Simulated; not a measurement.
# Is the response still linear at 0.25 V/Å? 1T-GeS2 bilayer, AA

The dipole of a slab grows in proportion to a weak field along its normal. Does the weak-field slope carry to a strong field?

How it was computed: unnamed code, plane waves with PAW datasets (the program's set soft_2), PBEsol-D3(BJ); atoms held at their relaxed places, 18 Å of vacuum, dipole correction, cell area 9.86 Å², 18×18 k-points, smearing 0.02585 eV. Without field the slab has a gap of 0.58 eV.

| run | field (V/Å) | dipole (e·Å) |
| --- | --- | --- |
| run 1 | −0.03 | −0.01588 |
| run 2 | 0.00 | 0.00000 |
| run 3 | 0.03 | 0.01588 |
| run 4 | 0.25 | ? |

**Question.** What value belongs in the row marked “?”, and how far can the other rows tell?

A least-squares line through the 3 rows shown has slope 0.529333 and intercept 0.000000; no row lies more than 0.00001 e·Å off it. A perfect conductor with that slope would be 180.95 × 0.52933 / 9.86 = 9.71 Å thick. At 0.25 it gives 0.529333 × 0.25 + 0.000000 = 0.13233 e·Å, beyond the rows fitted. Rounding and scatter of the rows alone allow about ±0.00004 e·Å there.

The run itself gives 0.13241 e·Å: a miss of +0.00008 e·Å. That is under 1 % of the induced dipole, so the response is still linear.

**Limits.** Ions are held, so this is the electronic response. Of the series that stay linear within 1 %, this collection keeps about one in seven, and it keeps all that bend.

Measured cost of this study's runs, whether or not they are used above (GeS2, 6 atoms, cutoff 420 eV), all on 4 threads of Arm Neoverse V2, shared host:

| run | level | k-mesh | runs | wall time |
| --- | --- | --- | --- | --- |
| cell relaxation | PBEsol-D3(BJ) | 12×12×1 | 1 | 46 s |
| SCF, bands and DOS | PBEsol-D3(BJ) | 18×18×1 | 2 | 23 to 25 s each |
| SCF and bands | PBEsol-D3(BJ) | 18×18×1 | 4 | 15 to 16 s each |
| relaxation of atoms | PBEsol-D3(BJ) | 12×12×1 | 2 | 14 to 15 s each |
| SCF and bands | PBE, spin-orbit | 12×12×1 | 2 | 63 to 83 s each |
